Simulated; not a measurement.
## Hybrid functionals on random rutile alloy of SiO2 and TiO2 (480 atoms)

What does exact exchange change in random rutile alloy of SiO2 and TiO2 (480 atoms)?

Method: Kohn-Sham DFT, PBE, PAW (set soft_2), plane waves.

Most raw output is cut from this account.

**1. Starting point**

The cell holds 480 atoms: 133 Si, 320 O and 27 Ti. Its edges and angles: a = 16.996 Å, b = 16.996 Å, c = 13.573 Å, α = 90.0°, β = 90.0°, γ = 90.0°. It derives from SiO2 (rutile) and TiO2, repeated 4×4×5. Rutile SiO2, 4 x 4 x 5 conventional cells, 27 of 160 Si sites given to Ti at random (x = 0.169), lattice by Vegard's rule (cell 4.249, 4.249, 2.715, 90, 90, 90); not relaxed, displaced by a Gaussian of 0.02 Å.

What the set-up can't give: The host structure and its lattice constant were typed by rule, without a check against the phase diagram. The Brillouin zone is sampled at Γ only, in a cell whose shortest periodic width is 14 Å.

**2. Plane-wave single point**

This run is the reference for what follows, at a cutoff of 420 eV.

Input file input.yaml:

```yaml
crystal:
  lattice:
    - [16.996, 0.0, 0.0]
    - [0.0, 16.996, 0.0]
    - [0.0, 0.0, 13.573]
  atoms:
    - { symbol: Si, position: [0.99988, 0.00057, 0.99968] }
    - { symbol: Si, position: [0.12476, 0.12602, 0.09878] }
    - { symbol: O, position: [0.078, 0.07572, 0.00195] }
    - { symbol: O, position: [0.1745, 0.17326, 0.00098] }
    - { symbol: O, position: [0.04802, 0.20272, 0.09972] }
    - { symbol: O, position: [0.20156, 0.04824, 0.10218] }
    - { symbol: Si, position: [0.99982, 0.999, 0.19865] }
    - { symbol: Si, position: [0.12489, 0.12607, 0.29987] }
    - { symbol: O, position: [0.07691, 0.07652, 0.19981] }
    - { symbol: O, position: [0.17411, 0.17368, 0.20063] }
    - { symbol: O, position: [0.04938, 0.20304, 0.30023] }
    - { symbol: O, position: [0.201, 0.04768, 0.29868] }
    - { symbol: Si, position: [0.0013, 0.9994, 0.39963] }
    - { symbol: Si, position: [0.1242, 0.12538, 0.49887] }
    - { symbol: O, position: [0.07583, 0.07743, 0.40207] }
    - { symbol: O, position: [0.17157, 0.17411, 0.40048] }
    - { symbol: O, position: [0.04691, 0.20569, 0.49972] }
    - { symbol: O, position: [0.20117, 0.04791, 0.49879] }
    - { symbol: Si, position: [0.0011, 0.00094, 0.60045] }
    - { symbol: Ti, position: [0.12505, 0.12515, 0.69965] }
    - { symbol: O, position: [0.07858, 0.07603, 0.59936] }
    - { symbol: O, position: [0.17428, 0.17307, 0.6006] }
    - { symbol: O, position: [0.04603, 0.20189, 0.69987] }
    - { symbol: O, position: [0.20165, 0.0491, 0.69986] }
    - { symbol: Si, position: [0.99917, 0.00053, 0.79942] }
    - { symbol: Si, position: [0.12319, 0.12541, 0.90261] }
    - { symbol: O, position: [0.07708, 0.07476, 0.80141] }
    - { symbol: O, position: [0.17307, 0.17276, 0.79898] }
    - { symbol: O, position: [0.04594, 0.20176, 0.90115] }
    - { symbol: O, position: [0.20329, 0.04912, 0.89973] }
    - { symbol: Si, position: [0.9985, 0.25106, 0.00083] }
    - { symbol: Si, position: [0.12609, 0.3759, 0.10256] }
    [... 442 atom lines left out ...]
    - { symbol: Si, position: [0.75064, 0.75035, 0.79937] }
    - { symbol: Si, position: [0.87533, 0.87539, 0.8999] }
    - { symbol: O, position: [0.82504, 0.82819, 0.79979] }
    - { symbol: O, position: [0.92376, 0.92241, 0.79798] }
    - { symbol: O, position: [0.79966, 0.95403, 0.8995] }
    - { symbol: O, position: [0.9514, 0.79985, 0.89997] }
kpoints:
  mp_grid: { grid: [1, 1, 1] }
hamiltonian:
  xc: pbe
scf:
  occupations: { method: fixed }
output:
  forces: true
  stress: true
  populations: true
  dos:
    method: { smearing: { sigma: 0.08 } }
    de: 0.1
    projected: { site_lists: { O: [O], Si: [Si], Ti: [Ti] } }
  eigenvalues: true
  write_density: true
  write_potential: true
  volumetric_format: npy
```

The run is started by

```
$ dft run input.yaml --threads 32 --pin off --max-ram 92160MiB --backend cuda --events-out ev --progress --plain --runs-dir out --max-vram 78GiB
```

Elapsed: 7.1 s, on 1 × NVIDIA GB200 with 32 threads of Arm Neoverse V2, shared host; peak memory 2.4 GiB; 22 s of CPU time.

That memory is the host's; the program planned up to 18.3 GiB on the GPU. Forces of this run were stored rounded, and per-atom blocks of the log weren't kept.

Read from the output:

```
free energy                                      : -334053.7744 eV
free energy per atom                             : -695.9454 eV/atom
SCF cycles                                       : 10
pressure                                         : 15.13 GPa
r.m.s. force component                           : 1.51 eV/Å
longest force                                    : 6.746 eV/Å
Fermi energy                                     : 10.4 eV
gap (highest filled to lowest empty level) : 2.429 eV
spilling of the projection                       : 0.009999
```

The r.m.s. force component of 1.5 eV/Å and the pressure of 15 GPa set the scale for the differences below.

**3. Functional HSE06**

HSE06 mixes in a quarter of exact exchange at short range, which counters self-interaction, at a higher cost.

This step: Kohn-Sham DFT, HSE06, PAW (set soft_2), plane waves.

Edit input.yaml of step 2 so:

```diff
@@ -10,3 +10,3 @@
 hamiltonian:
-  xc: pbe
+  xc: hse06
 scf:
@@ -22,4 +22 @@
   eigenvalues: true
-  write_density: true
-  write_potential: true
-  volumetric_format: npy
```

The job ended after 3.3 min (1 × NVIDIA GB200 with 32 threads; peak memory 38 GiB).

That memory is the host's.

The program notes that the exchange threshold is loose for the stress and the SCF threshold is loose for the stress.

Forces differ from the reference by 82 meV/Å r.m.s., 5.4 % of their size; the pressure by -11 GPa and the gap by +1.9 eV. It took 3.3 min and 22 cycles; the reference's time can't be set against it, since the two runs asked for unlike analyses.

The run gave:

| Property | Result |
| --- | --- |
| free energy | -334090.1289 eV |
| free energy per atom | -696.0211 eV/atom |
| SCF cycles | 22 |
| pressure | 4.345 GPa |
| r.m.s. force component | 1.538 eV/Å |
| longest force | 6.747 eV/Å |
| Fermi energy | 9.097 eV |
| gap (highest filled to lowest empty level) | 4.33 eV |
| spilling of the projection | 0.0102 |

Length of the force by element:

```
element  coordination  atoms  mean length of the force (eV/Å)  spread  least  most
      O           all    320                             2.46    1.93  0.132  6.75
     Si           all    133                             1.08   0.458  0.127  2.43
     Ti           all     27                             1.72   0.702  0.270  3.18
```

Löwdin charges by element (they lack the spilled electrons, 0.059 e an atom on average):

```
element  coordination  atoms  mean charge (e)  spread   least    most
      O           all    320           -0.731  0.0194  -0.758  -0.654
     Si           all    133             1.67   0.008    1.65    1.69
     Ti           all     27             1.50  0.0206    1.44    1.52
```

Charge against the make-up of the first shell:

```csv
Ti neighbours of O,atoms,mean charge (e)
0,179,-0.744
1,120,-0.72
2,21,-0.689
```

States in the cell by windows of 1 eV, zero at the Fermi level; some projections on atomic orbitals stand beside the total:

```csv
from (eV),to (eV),total,O p,Si p
-14,-12,0.0,0.0,0.0
-12,-11,1.2,0.7,0.0
-11,-10,62.2,40.2,3.0
-10,-9,92.4,60.7,5.9
-9,-8,92.3,63.5,9.9
-8,-7,154.9,113.5,25.5
-7,-6,186.2,141.0,25.5
-6,-5,202.1,160.6,19.9
-5,-4,232.5,195.0,16.3
-4,-3,271.4,245.0,8.0
-3,-2,278.0,259.5,3.8
-2,-1,277.4,267.0,1.8
-1,0,67.7,66.0,0.4
0,1,1.2,1.2,0.0
1,4,0.0,0.0,0.0
4,5,24.8,1.6,0.4
```

The curve was stored every 0.100 eV, coarse against its broadening of 0.08 eV, so these counts are rough.

With fixed occupations the program's Fermi level is the highest filled level; weight inside the gap is the broadening of levels at its edges.

Between -26 and -14 eV lie 640 more states.

The stored curve holds about 2560 of the 2776 electrons; the rest, give or take the few that broadening carries across the Fermi level, lie in deeper levels below its range.

Not all projections were asked for or kept, so they needn't add up to the total.

The levels nearest the highest filled one (over half full), pooled over k-points and spins:

```csv
level less the highest filled one (eV),occupation
-0.481,2
-0.442,2
-0.370,2
-0.355,2
-0.349,2
0,2
4.33,0
4.52,0
4.62,0
4.67,0
4.72,0
4.77,0
```

**4. Functional r2SCAN (500 eV)**

The meta-GGA r2SCAN uses the kinetic energy density as well as the density and its gradient. Besides, the cutoff goes from 420 to 500 eV.

This step: Kohn-Sham DFT, r2SCAN, PAW (set soft_2), plane waves.

Edit input.yaml of step 3 so:

```diff
@@ -10,3 +10,3 @@
 hamiltonian:
-  xc: hse06
+  xc: r2scan
 scf:
```

Wall time 8.3 s (1 × NVIDIA GB200 with 32 threads); peak memory 2.9 GiB; 28 s of CPU time.

That memory is the host's; the program planned up to 22.7 GiB on the GPU.

Forces differ from the reference by 78 meV/Å r.m.s., 5.2 % of their size; the pressure by -8.6 GPa and the gap by +0.51 eV.

**5. Functional LDA**

LDA has no gradient correction and tends to overbind.

This step: Kohn-Sham DFT, LDA, PAW (set soft_2), plane waves.

Edit input.yaml of step 4 so:

```diff
@@ -10,3 +10,3 @@
 hamiltonian:
-  xc: r2scan
+  xc: lda
 scf:
```

Elapsed: 5.5 s, on 1 × NVIDIA GB200 with 32 threads; peak memory 2.3 GiB.

That memory is the host's; the program planned up to 18.3 GiB on the GPU.

Forces differ from the reference by 97 meV/Å r.m.s., 6.4 % of their size; the pressure by -15 GPa and the gap by -0.15 eV.

**6. Functional HSE06, support functions**

HSE06 mixes in a quarter of exact exchange at short range, which counters self-interaction, at a higher cost. Besides, the program derives a nominal cutoff of 464 eV for this run, against the reference's 420 and the basis becomes support functions.

This step: Kohn-Sham DFT, HSE06, PAW (set soft_2), localised support functions (medium).

input.yaml, the sections that differ from step 5:

```yaml
hamiltonian:
  xc: hse06
scf:
  occupations: { method: fixed }
  eigensolver: { kind: { support_functions: { accuracy: medium } } }
  max_iter: 150
output:
  forces: true
  stress: true
  populations: true
  dos:
    method: { smearing: { sigma: 0.08 } }
    de: 0.1
    projected: { site_lists: { O: [O], Si: [Si], Ti: [Ti] } }
# crystal, kpoints: as in step 5
```

The run is started by

```
$ dft run input.yaml --threads 32 --pin off --max-ram 143360MiB --backend cuda --events-out ev --progress --plain --runs-dir out
```

It took 53 s on 1 × NVIDIA GB200 with 32 threads; peak memory 5.3 GiB.

That memory is the host's; the program planned up to 29 GiB on the GPU.

The program notes that the band table was not solved further than the SCF left it, no search for missed states was made and it switched symmetry off.

Keys that differ from the reference: hamiltonian.xc = "hse06", support_functions.accuracy = "medium" and scf.max_iter = 150.

Forces differ from the reference by 82 meV/Å r.m.s., 5.4 % of their size; the pressure by -11 GPa and the gap by +1.9 eV. It took 53 s and 15 cycles; the reference's time can't be set against it, since the two runs asked for unlike analyses. The two runs also began from different starting densities, which bears on cycles and time. Against plane waves with the same functional the forces differ by 1.4 meV/Å r.m.s.

**7. Functional PBE0**

PBE0 mixes in a quarter of exact exchange at all ranges.

This step: Kohn-Sham DFT, PBE0, PAW (set soft_2), plane waves.

input.yaml, the sections that differ from step 6:

```yaml
hamiltonian:
  xc: pbe0
scf:
  occupations: { method: fixed }
output:
  forces: true
  stress: true
  populations: true
  dos:
    method: { smearing: { sigma: 0.08 } }
    de: 0.1
    projected: { site_lists: { O: [O], Si: [Si], Ti: [Ti] } }
  eigenvalues: true
# crystal, kpoints: as in step 6
```

It took 3 min on 1 × NVIDIA GB200 with 32 threads; peak memory 39 GiB; 57 min of CPU time.

That memory is the host's.

Forces differ from the reference by 82 meV/Å r.m.s., 5.5 % of their size; the pressure by -11 GPa and the gap by +2.7 eV. It took 3 min and 22 cycles; the reference's time can't be set against it, since the two runs asked for unlike analyses.

**8. Functional PBEsol**

PBEsol restores the gradient expansion of exchange for slowly varying densities and usually gives shorter bonds in solids than PBE.

This step: Kohn-Sham DFT, PBEsol, PAW (set soft_2), plane waves.

Edit input.yaml of step 7 so:

```diff
@@ -10,3 +10,3 @@
 hamiltonian:
-  xc: pbe0
+  xc: pbesol
 scf:
```

It took 5.5 s on 1 × NVIDIA GB200 with 32 threads; peak memory 2.6 GiB; 18 s of CPU time.

That memory is the host's; the program planned up to 18.3 GiB on the GPU.

Forces differ from the reference by 54 meV/Å r.m.s., 3.6 % of their size; the pressure by -7.1 GPa and the gap by -0.074 eV.

**9. Functional B3LYP**

B3LYP mixes in a fifth of exact exchange at all ranges, with LYP correlation.

This step: Kohn-Sham DFT, B3LYP, PAW (set soft_2), plane waves.

Edit input.yaml of step 8 so:

```diff
@@ -10,3 +10,3 @@
 hamiltonian:
-  xc: pbesol
+  xc: b3lyp
 scf:
```

It took 3 min on 1 × NVIDIA GB200 with 32 threads; peak memory 38 GiB.

That memory is the host's.

Forces differ from the reference by 96 meV/Å r.m.s., 6.4 % of their size; the pressure by -4.6 GPa and the gap by +2.2 eV. It took 3 min and 23 cycles; the reference's time can't be set against it, since the two runs asked for unlike analyses.

**10. Functional PBE0, support functions**

PBE0 mixes in a quarter of exact exchange at all ranges. Besides, the program derives a nominal cutoff of 464 eV for this run, against the reference's 420 and the basis becomes support functions.

This step: Kohn-Sham DFT, PBE0, PAW (set soft_2), localised support functions (medium).

input.yaml, the sections that differ from step 9:

```yaml
hamiltonian:
  xc: pbe0
scf:
  occupations: { method: fixed }
  eigensolver: { kind: { support_functions: { accuracy: medium } } }
  max_iter: 150
output:
  forces: true
  stress: true
  populations: true
  dos:
    method: { smearing: { sigma: 0.08 } }
    de: 0.1
    projected: { site_lists: { O: [O], Si: [Si], Ti: [Ti] } }
# crystal, kpoints: as in step 9
```

It took 5.1 min on 1 × NVIDIA GB200 with 32 threads; peak memory 8.1 GiB; 73 min of CPU time.

That memory is the host's; the program planned up to 99.7 GiB on the GPU.

Keys that differ from the reference: hamiltonian.xc = "pbe0", support_functions.accuracy = "medium" and scf.max_iter = 150.

Forces differ from the reference by 82 meV/Å r.m.s., 5.4 % of their size; the pressure by -11 GPa and the gap by +2.7 eV. It took 5.1 min and 15 cycles; the reference's time can't be set against it, since the two runs asked for unlike analyses. The two runs also began from different starting densities, which bears on cycles and time. Against plane waves with the same functional the forces differ by 1.4 meV/Å r.m.s.

**11. All settings compared**

Differences are against the plane-wave reference (Kohn-Sham DFT, PBE, PAW (set soft_2), plane waves), whose r.m.s. force component is 1.51 eV/Å. Times are for 1 × NVIDIA GB200 with 32 threads of Arm Neoverse V2, shared host. The reference's time includes grids, which some other runs skip.

```
                                run  Δ force, r.m.s. (meV/Å)  share of r.m.s. force (%)  Δ pressure (GPa)  Δ gap (eV)  cycles     time  host memory (GiB)
                          reference                        -                          -                 -           -      10    7.1 s                2.4
                   functional HSE06                     82.0                       5.43             -10.8        1.90      22  3.3 min                 38
         functional r2SCAN (500 eV)                     78.4                       5.19             -8.56       0.507      10    8.3 s                2.9
                     functional LDA                     97.4                       6.45             -14.7      -0.149      10    5.5 s                2.3
functional HSE06, support functions                     81.9                       5.42             -10.8        1.90      15     53 s                5.3
                    functional PBE0                     82.4                       5.45             -10.8        2.68      22    3 min                 39
                  functional PBEsol                     54.2                       3.59             -7.13     -0.0737      11    5.5 s                2.6
                   functional B3LYP                     96.5                       6.39             -4.61        2.17      23    3 min                 38
 functional PBE0, support functions                     82.2                       5.45             -10.9        2.68      15  5.1 min                8.1
```

**12. What the reference run shows**

With the settings judged, the reference run is read for its physics.

Length of the force by element:

```
element  coordination  atoms  mean length of the force (eV/Å)  spread  least  most
      O           all    320                             2.40    1.92  0.168  6.75
     Si           all    133                             1.04   0.445  0.166  2.37
     Ti           all     27                             1.69   0.696  0.276  3.14
```

Löwdin charges by element (they lack the spilled electrons, 0.058 e an atom on average):

```csv
element,coordination,atoms,mean charge (e),spread,least,most
O,all,320,-0.694,0.0283,-0.723,-0.589
Si,all,133,1.61,0.0081,1.59,1.63
Ti,all,27,1.32,0.0199,1.27,1.35
```

Charge against the make-up of the first shell:

```
Ti neighbours of O  atoms  mean charge (e)
                 0    179           -0.714
                 1    120           -0.675
                 2     21           -0.627
```

Density of states as counts of states in windows of 1 eV (from the Fermi level), total and some projections:

```csv
from (eV),to (eV),total,O p,Ti d,Si p,O s
-18,-17,126.0,0.8,1.7,10.3,108.6
-17,-16,0.8,0.0,0.0,0.0,0.7
-16,-11,0.0,0.0,0.0,0.0,0.0
-11,-10,18.4,11.5,0.3,0.8,1.2
-10,-9,102.1,65.1,1.5,5.5,5.3
-9,-8,100.9,66.7,2.4,8.7,6.6
-8,-7,143.6,102.6,4.7,24.4,5.1
-7,-6,183.7,136.2,6.4,27.6,5.9
-6,-5,215.9,168.2,10.3,23.1,6.7
-5,-4,245.2,202.4,11.1,18.2,5.8
-4,-3,286.6,257.2,8.1,8.2,3.9
-3,-2,272.9,252.8,6.3,3.9,2.4
-2,-1,284.9,273.3,2.9,1.9,1.7
-1,0,65.3,63.7,0.3,0.4,0.4
0,1,0.5,0.5,0.0,0.0,0.0
1,2,0.0,0.0,0.0,0.0,0.0
2,3,27.8,2.1,22.3,0.5,0.2
3,4,99.9,14.7,78.6,1.9,0.6
4,5,34.5,6.9,25.6,0.6,0.2
```

The curve was stored every 0.100 eV, coarse against its broadening of 0.08 eV, so these counts are rough.

With fixed occupations the program's Fermi level is the highest filled level; weight inside the gap is the broadening of levels at its edges.

Between -26 and -18 eV lie 513 more states.

The stored curve holds about 2560 of the 2776 electrons; the rest, give or take the few that broadening carries across the Fermi level, lie in deeper levels below its range.

Not all projections were asked for or kept, so they needn't add up to the total.

The levels nearest the highest filled one (over half full), pooled over k-points and spins:

```
level less the highest filled one (eV)  occupation
                                -0.451           2
                                -0.424           2
                                -0.358           2
                                -0.348           2
                                -0.336           2
                                     0           2
                                  2.43           0
                                  2.63           0
                                  2.68           0
                                  2.73           0
                                  2.77           0
                                  2.81           0
```

Mean Löwdin charges: O -0.69, Si +1.61, Ti +1.32 e (they miss 1.00 % of the electrons, so they add up to more than the cell's charge). The charge on O changes by +0.042 e for each Ti neighbour that takes the place of another kind, on average. The largest share in the top eV of filled states is O p (98 % of the projected weight), and in the lowest eV of empty states Ti d (82 % of the projected weight).

(Continued in part 2 of 2.)

[Logs are printed without paths, hosts, clocks, repeated set-up lines and the standing remarks that a program may print on its own settings, such as how far it seeks lower states.]

[Hosts, paths, dates, database ids (printed as entryN), source tags and the programs' standing remarks are cut or masked in the printed files.]
